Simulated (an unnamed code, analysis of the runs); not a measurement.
# From contact to tunnelling in a linear Na chain, part 4 of 5

Wanted: the passage from contact to tunnelling in a linear Na chain.

unnamed code; DFT PBE, plane waves, PAW; relaxation of a chain's period (the session's first sound run).

So far, conductance of the junction (G₀): step 4 (transmission between the leads, stretch of the bond -0.2 Å) 0.997; step 5 (stretch of the bond 0.3 Å) 0.992; step 7 (stretch of the bond 0.7 Å) 0.948; step 8 (stretch of the bond 1.2 Å) 0.833; step 9 (stretch of the bond 1.8 Å) 0.619.

## 11. Transmission between the leads, stretch of the bond 2.5 Å

This step: DFT PBE, plane waves, PAW; transmission of a junction in a chain (unnamed code).

The bond is now opened by 2.5 Å, the other bonds kept.

The cell differs from the one that the last finished run ended in (c 42.235 → 42.935 Å).

Input file input.yaml:

```yaml
crystal:
  lattice:
    - [7.5, 0.0, 0.0]
    - [0.0, 7.5, 0.0]
    - [0.0, 0.0, 42.9353581343]
  atoms:
    - { symbol: Na, position: [0.5, 0.5, 0.0] }
    - { symbol: Na, position: [0.5, 0.5, 0.078481078] }
    - { symbol: Na, position: [0.5, 0.5, 0.156962155] }
    - { symbol: Na, position: [0.5, 0.5, 0.235443233] }
    - { symbol: Na, position: [0.5, 0.5, 0.313924311] }
    - { symbol: Na, position: [0.5, 0.5, 0.392405389] }
    - { symbol: Na, position: [0.5, 0.5, 0.529113534] }
    - { symbol: Na, position: [0.5, 0.5, 0.607594611] }
    - { symbol: Na, position: [0.5, 0.5, 0.686075689] }
    - { symbol: Na, position: [0.5, 0.5, 0.764556767] }
    - { symbol: Na, position: [0.5, 0.5, 0.843037845] }
    - { symbol: Na, position: [0.5, 0.5, 0.921518922] }
kpoints:
  mp_grid: { grid: [1, 1, 3] }
scf:
  occupations: { method: fermi_dirac, width: 0.05 }
hamiltonian:
  xc: pbe
output:
  transmission:
    e_range: [-2, 2]
    de: 0.035
    kmesh: [1, 1]
    reduced_basis: true
    leads: [[11, 0]]
  dos: { projected: true, e_range: [-4, 3] }
  write_potential: true
  write_density: true
  volumetric_format: npy
```

Command:

```bash
> dft run input.yaml --threads 4 --pin off --max-ram 8192MiB --backend cpu --events-out ev --progress --plain --runs-dir out
```

Numbers of over 12 decimals in the logs are rounded to 6 here.

The log of the run:

```text
[...]
Crystal: 12 atoms, lattice volume = 2415.114 Å³
Basis set: ecut = 420 eV, 47191 PW (Γ)
Bands: 66, of which v1, the nominal top of the filled ones, is band 54 counted from 1 (53 counted from 0)
Symmetry: 16 space group operations
[...]
k-points: 2 of 3
[...]
basis      : 497 plane waves across, 54 finite elements along
  points     : 1, standing for a mesh of 1 x 1
[...]
filled         : 2.3 meV over the level at which it is neutral
    channels       : 1.000000e0 a spin
[...]
junction   : crystal 0 to crystal 0, -1.68 to 37.88 Å
    transmission   : 3.488259e-1 a spin
[...]
conductance    : 4.7475e13 S/m² at 300 K (4.7441e13 on every other energy)
[...]
resistance     : 1.3804e-2 Ω µm² beyond half of each lead's own
[key lines of the parts left out:]
SCF converged after 9 iterations
Free energy (F): -17831.099707 eV
Fermi energy:    -2.235273 eV
```

The job ended after 25 s (4 threads of Arm Neoverse V1, shared host; peak memory 2 GiB).

The conductance is 0.345 G₀, with 1 channel a spin open in the lead. The conductance is 0.56 times that of the last run that gave one. The lead's Hamiltonian steps by 3.1 meV, which the program lets pass, though it counts in the error estimate.

## 12. Transmission, stretch of the bond 3.3 Å

The bond is now opened by 3.3 Å, the other bonds kept.

The cell differs from the one that the last finished run ended in (c 42.935 → 43.735 Å).

input.yaml, the sections that differ from step 11:

```yaml
crystal:
  lattice:
    - [7.5, 0.0, 0.0]
    - [0.0, 7.5, 0.0]
    - [0.0, 0.0, 43.7353581343]
  atoms:
    - { symbol: Na, position: [0.5, 0.5, 0.0] }
    - { symbol: Na, position: [0.5, 0.5, 0.077045515] }
    - { symbol: Na, position: [0.5, 0.5, 0.154091029] }
    - { symbol: Na, position: [0.5, 0.5, 0.231136544] }
    - { symbol: Na, position: [0.5, 0.5, 0.308182059] }
    - { symbol: Na, position: [0.5, 0.5, 0.385227573] }
    - { symbol: Na, position: [0.5, 0.5, 0.537726912] }
    - { symbol: Na, position: [0.5, 0.5, 0.614772427] }
    - { symbol: Na, position: [0.5, 0.5, 0.691817941] }
    - { symbol: Na, position: [0.5, 0.5, 0.768863456] }
    - { symbol: Na, position: [0.5, 0.5, 0.845908971] }
    - { symbol: Na, position: [0.5, 0.5, 0.922954485] }
# kpoints, scf, hamiltonian, output: as in step 11
```

The log of the run:

```text
[...]
Crystal: 12 atoms, lattice volume = 2460.114 Å³
Basis set: ecut = 420 eV, 48163 PW (Γ)
Bands: 66, of which v1, the nominal top of the filled ones, is band 54 counted from 1 (53 counted from 0)
Symmetry: 16 space group operations
[...]
k-points: 2 of 3
[...]
basis      : 497 plane waves across, 55 finite elements along
  points     : 1, standing for a mesh of 1 x 1
[...]
filled         : 3.0 meV over the level at which it is neutral
    channels       : 1.000000e0 a spin
[...]
junction   : crystal 0 to crystal 0, -1.68 to 38.68 Å
    transmission   : 1.326174e-1 a spin
[...]
conductance    : 1.7995e13 S/m² at 300 K (1.7979e13 on every other energy)
[...]
resistance     : 4.8312e-2 Ω µm² beyond half of each lead's own
[key lines of the parts left out:]
SCF converged after 9 iterations
Free energy (F): -17831.074784 eV
Fermi energy:    -2.235257 eV
```

The job ended after 26 s (4 threads; peak memory 2 GiB; 92 s of CPU time).

The transmission, one spin by energy, zero at the Fermi level:

energy (eV), transmission, one spin and a bar:
```
    -2.00      0.000 
    -1.90      0.000 
    -1.79      0.000 
    -1.69      0.000 
    -1.58      0.000 
    -1.48      0.000 
    -1.37      0.000 
    -1.23      0.000 
    -1.12      0.000 
    -1.02      0.000 
    -0.92      0.000 
    -0.81      0.002 
    -0.70      0.012 
    -0.60      0.022 #
    -0.49      0.035 #
    -0.39      0.047 #
    -0.28      0.063 ##
    -0.18      0.091 ###
    -0.07      0.122 ####
    -0.01      0.133 ####
     0.07      0.133 ####
     0.17      0.124 ####
     0.28      0.119 ####
     0.38      0.126 ####
     0.48      0.145 ####
     0.59      0.174 #####
     0.69      0.209 ######
     0.80      0.247 #######
     0.91      0.287 #########
     1.01      0.333 ##########
     1.11      0.391 ############
     1.22      0.462 ##############
     1.36      0.576 #################
     1.47      0.669 ####################
     1.57      0.764 #######################
     1.68      0.858 ##########################
     1.78      0.945 ############################
     1.89      0.998 ##############################
     1.99      0.928 ############################
```

The conductance is 0.131 G₀, with 1 channel a spin open in the lead. The conductance is 0.38 times that of the last run that gave one. The lead's Hamiltonian steps by 3.4 meV, which the program lets pass, though it counts in the error estimate.

## 13. Transmission, stretch of the bond 4.2 Å

The bond is now opened by 4.2 Å, the other bonds kept.

The cell differs from the one that the last finished run ended in (c 43.735 → 44.635 Å).

input.yaml, the sections that differ from step 12:

```yaml
crystal:
  lattice:
    - [7.5, 0.0, 0.0]
    - [0.0, 7.5, 0.0]
    - [0.0, 0.0, 44.6353581343]
  atoms:
    - { symbol: Na, position: [0.5, 0.5, 0.0] }
    - { symbol: Na, position: [0.5, 0.5, 0.075492016] }
    - { symbol: Na, position: [0.5, 0.5, 0.150984032] }
    - { symbol: Na, position: [0.5, 0.5, 0.226476048] }
    - { symbol: Na, position: [0.5, 0.5, 0.301968065] }
    - { symbol: Na, position: [0.5, 0.5, 0.377460081] }
    - { symbol: Na, position: [0.5, 0.5, 0.547047903] }
    - { symbol: Na, position: [0.5, 0.5, 0.622539919] }
    - { symbol: Na, position: [0.5, 0.5, 0.698031935] }
    - { symbol: Na, position: [0.5, 0.5, 0.773523952] }
    - { symbol: Na, position: [0.5, 0.5, 0.849015968] }
    - { symbol: Na, position: [0.5, 0.5, 0.924507984] }
# kpoints, scf, hamiltonian, output: as in step 12
```

The log of the run:

```text
[...]
Crystal: 12 atoms, lattice volume = 2510.739 Å³
Basis set: ecut = 420 eV, 49165 PW (Γ)
Bands: 66, of which v1, the nominal top of the filled ones, is band 54 counted from 1 (53 counted from 0)
Symmetry: 16 space group operations
[...]
k-points: 2 of 3
[...]
basis      : 497 plane waves across, 56 finite elements along
  points     : 1, standing for a mesh of 1 x 1
[...]
filled         : 3.5 meV over the level at which it is neutral
    channels       : 1.000000e0 a spin
[...]
junction   : crystal 0 to crystal 0, -1.68 to 39.58 Å
    transmission   : 3.745611e-2 a spin
[...]
conductance    : 5.0835e12 S/m² at 300 K (5.0794e12 on every other energy)
[...]
resistance     : 1.8946e-1 Ω µm² beyond half of each lead's own
[key lines of the parts left out:]
SCF converged after 9 iterations
Free energy (F): -17831.065837 eV
Fermi energy:    -2.239580 eV
```

The job ended after 26 s (4 threads; peak memory 2.1 GiB).

The transmission, one spin by energy, zero at the Fermi level:

```
energy (eV)  transmission, one spin
      -2.00                       0
      -1.90                       0
      -1.79                       0
      -1.69                       0
      -1.58                       0
      -1.48                       0
      -1.37                       0
      -1.23                       0
      -1.12                       0
      -1.02                       0
      -0.92                       0
      -0.81                  5.0e-4
      -0.70                 0.00252
      -0.60                 0.00499
      -0.49                 0.00819
      -0.39                  0.0112
      -0.28                  0.0156
      -0.18                  0.0237
      -0.07                  0.0335
      -0.01                  0.0375
       0.07                  0.0381
       0.17                  0.0362
       0.28                  0.0359
       0.38                  0.0394
       0.48                  0.0474
       0.59                  0.0598
       0.69                  0.0760
       0.80                  0.0952
       0.91                   0.118
       1.01                   0.146
       1.11                   0.185
       1.22                   0.237
       1.36                   0.334
       1.47                   0.428
       1.57                   0.539
       1.68                   0.668
       1.78                   0.811
       1.89                   0.947
       1.99                   0.991
```

The conductance is 0.0369 G₀, with 1 channel a spin open in the lead. The conductance is 0.28 times that of the last run that gave one. The lead's Hamiltonian steps by 3.5 meV, which the program lets pass, though it counts in the error estimate.

## 14. Side by side

Times are for 4 threads of Arm Neoverse V1, shared host. Results by setting:

```
no.  stretch of the bond (Å)  conductance at 300 K (G₀)  time  memory (GiB)
  1                     -0.2                     0.9972  24 s           1.9
  2                      0.3                     0.9917  22 s           1.9
  3                      0.7                     0.9481  22 s           1.9
  4                      1.2                     0.8328  24 s           2.0
  5                      1.8                     0.6190  24 s           2.0
  6                      2.5                     0.3447  25 s           2.0
  7                      3.3                     0.1306  26 s           2.0
  8                      4.2                    0.03691  26 s           2.1
```

The runs together. The transmission by energy, zero at the Fermi level:

```
energy (eV)   -0.2    0.3     1.2     1.8      3.3      4.2
     -2.000      0      0       0       0        0        0
     -1.790      0      0       0       0        0        0
     -1.615      0      0       0       0        0        0
     -1.405      0      0       0       0        0        0
     -1.195      0      0       0       0        0        0
     -0.985      0      0       0       0        0        0
     -0.810  0.833  0.659  0.0817  0.0281  0.00235   5.0e-4
     -0.600  0.980  0.948   0.451   0.212   0.0221  0.00499
     -0.390  0.991  0.975   0.635   0.363   0.0467   0.0112
     -0.215  0.995  0.986   0.751   0.495   0.0801   0.0206
     -0.005  0.997  0.992   0.835   0.624    0.133   0.0375
      0.205  0.997  0.991   0.814   0.589    0.121   0.0358
      0.415  0.997  0.991   0.815   0.594    0.131   0.0416
      0.590  0.998  0.993   0.854   0.662    0.174   0.0598
      0.800  0.999  0.996   0.899   0.747    0.247   0.0952
      1.010  0.999  0.997   0.931   0.814    0.333    0.146
      1.185  1.000  0.999   0.956   0.873    0.437    0.218
      1.395  1.000  1.000   0.984   0.943    0.606    0.363
      1.605  1.000  1.000   0.999   0.990    0.796    0.580
      1.815  0.999  0.998   0.987   0.990    0.969    0.859
```

## 15. Fit

This step: exponential fit of the tunnelling conductance (analysis of the runs above).

A straight line through the logarithm tests for exponential decay.

Conductance of the junction against stretch of one bond:

```
stretch of one bond (Å)  conductance of the junction (G₀)
                  1.800                             0.619
                  2.500                             0.345
                  3.300                             0.131
                  4.200                            0.0369
```

Least-squares line through the logarithm of the conductance of the junction (ln values against stretch of one bond). The fit:

```
 slope  intercept  r.m.s. residual  points
-1.186      1.778            0.111       4
```

By hand, from the two widest gaps: β = ln(0.131 / 0.0369) / 0.9 Å = 1.40 per Å. With G ∝ exp(−2κd), κ = 0.702 Å⁻¹, and a flat barrier of ħ²κ²/2m = 3.81 eV·Å² × κ² = 1.88 eV would give it.

## 16. A repeat with changed settings

This step: DFT PBE, plane waves, PAW; transmission of a junction in a chain; changed: scf.occupations = {"method": "gaussian", "width": 1.0}, scf.max_iter = 50 (unnamed code).

The input of the transmission run (1.2 Å) is made doubtful on purpose.

input.yaml, the sections that differ from step 13:

```yaml
crystal:
  lattice:
    - [7.5, 0.0, 0.0]
    - [0.0, 7.5, 0.0]
    - [0.0, 0.0, 41.6353581343]
  atoms:
    - { symbol: Na, position: [0.5, 0.5, 0.0] }
    - { symbol: Na, position: [0.5, 0.5, 0.080931529] }
    - { symbol: Na, position: [0.5, 0.5, 0.161863057] }
    - { symbol: Na, position: [0.5, 0.5, 0.242794586] }
    - { symbol: Na, position: [0.5, 0.5, 0.323726114] }
    - { symbol: Na, position: [0.5, 0.5, 0.404657643] }
    - { symbol: Na, position: [0.5, 0.5, 0.514410828] }
    - { symbol: Na, position: [0.5, 0.5, 0.595342357] }
    - { symbol: Na, position: [0.5, 0.5, 0.676273886] }
    - { symbol: Na, position: [0.5, 0.5, 0.757205414] }
    - { symbol: Na, position: [0.5, 0.5, 0.838136943] }
    - { symbol: Na, position: [0.5, 0.5, 0.919068471] }
scf:
  occupations: { method: gaussian, width: 1.0 }
  max_iter: 50
# kpoints, hamiltonian, output: as in step 13
```

The log of the run:

```text
band count auto-derived: 93 (N_el = 108.0; filled up to band 54; 66 by the electrons, moments and atoms)
[...]
Crystal: 12 atoms, lattice volume = 2341.989 Å³
Basis set: ecut = 420 eV, 45779 PW (Γ)
Bands: 93, of which v1, the nominal top of the filled ones, is band 54 counted from 1 (53 counted from 0)
Symmetry: 16 space group operations
[...]
k-points: 2 of 3
[...]
SCF iter   1: F=—  HF=-17833.179726 eV  |F-HF|=—  |Δ(HF+E_count)|=         —  Δρ=1.00e-3  dr2=3.83e-1  ethr=1.77e-3  ⟨swp⟩=26.5  Hψ=1758  notcnv=0
[...]
SCF iter   7: F=-17833.179698 eV  HF=-17833.179698 eV  |F-HF|=5.29e-8  |Δ(HF+E_count)|=   1.95e-6  Δρ=6.63e-7  dr2=4.45e-8  ethr=9.26e-11  ⟨swp⟩=24.0  Hψ=915  notcnv=0
SCF 1 converged in 7 iterations: F = -17833.179698 eV  dr2 = 4.45e-8
[...]
transmission: 53 of 318 steps passed
transmission: 106 of 318 steps passed
[...]
transmission: 318 of 318 steps passed
[...]
SCF converged after 7 iterations
Free energy (F): -17833.179698 eV
[...]
Internal energy: -17829.297147 eV  (E = F + TS)
E sigma→0 (E₀):  -17831.238423 eV
Entropy (-TS):   -3.882551 eV (-323.546 meV/atom)
Fermi energy:    -2.107561 eV
[...]
--- Band table (eV) ---
  k-point 0: bands = [... 50 lower, -2.9265, -2.7243, -2.6399, -2.2845, -2.1903, -1.6711, -1.5837, -0.8902, ... 35 higher]
  k-point 1: bands = [... 50 lower, -2.8933, -2.7841, -2.5603, -2.3964, -2.0581, -1.8417, -1.3921, -1.1335, ... 35 higher]
--- Transmission ---
  basis      : 497 plane waves across, 53 finite elements along
  points     : 1, standing for a mesh of 1 x 1
[...]
filled         : 131.8 meV over the level at which it is neutral
    channels       : 1.000000e0 a spin
[...]
junction   : crystal 0 to crystal 0, -1.68 to 36.58 Å
    transmission   : 7.479064e-1 a spin
[...]
conductance    : 1.0315e14 S/m² at 300 K (1.0317e14 on every other energy)
[...]
resistance     : 2.4345e-3 Ω µm² beyond half of each lead's own
```

Run time: 33 s. Hardware: 4 threads; peak memory 2.2 GiB.

Residual by cycle:

cycle, log10 residual and a bar from the least value:
```
        1       -0.4 ##############################
        2       -1.6 #########################
        3       -2.7 ####################
        4       -3.6 ################
        5       -4.7 ###########
        6       -6.0 ######
        7       -7.4
```

The run finished. A setting was moved off its sound value on purpose, so it serves as a test and not as the result.

The fault put into the input: a smearing of electronvolts (scf.occupations = {"method": "gaussian", "width": 1.0}).

(Part 4 of 5 ends here.)

[Logs are printed without paths, hosts, clocks, repeated set-up lines and the standing remarks that a program may print on its own settings, such as how far it seeks lower states.]

[Hosts, paths, dates, database ids (printed as entryN), source tags and the programs' standing remarks are cut or masked in the printed files.]
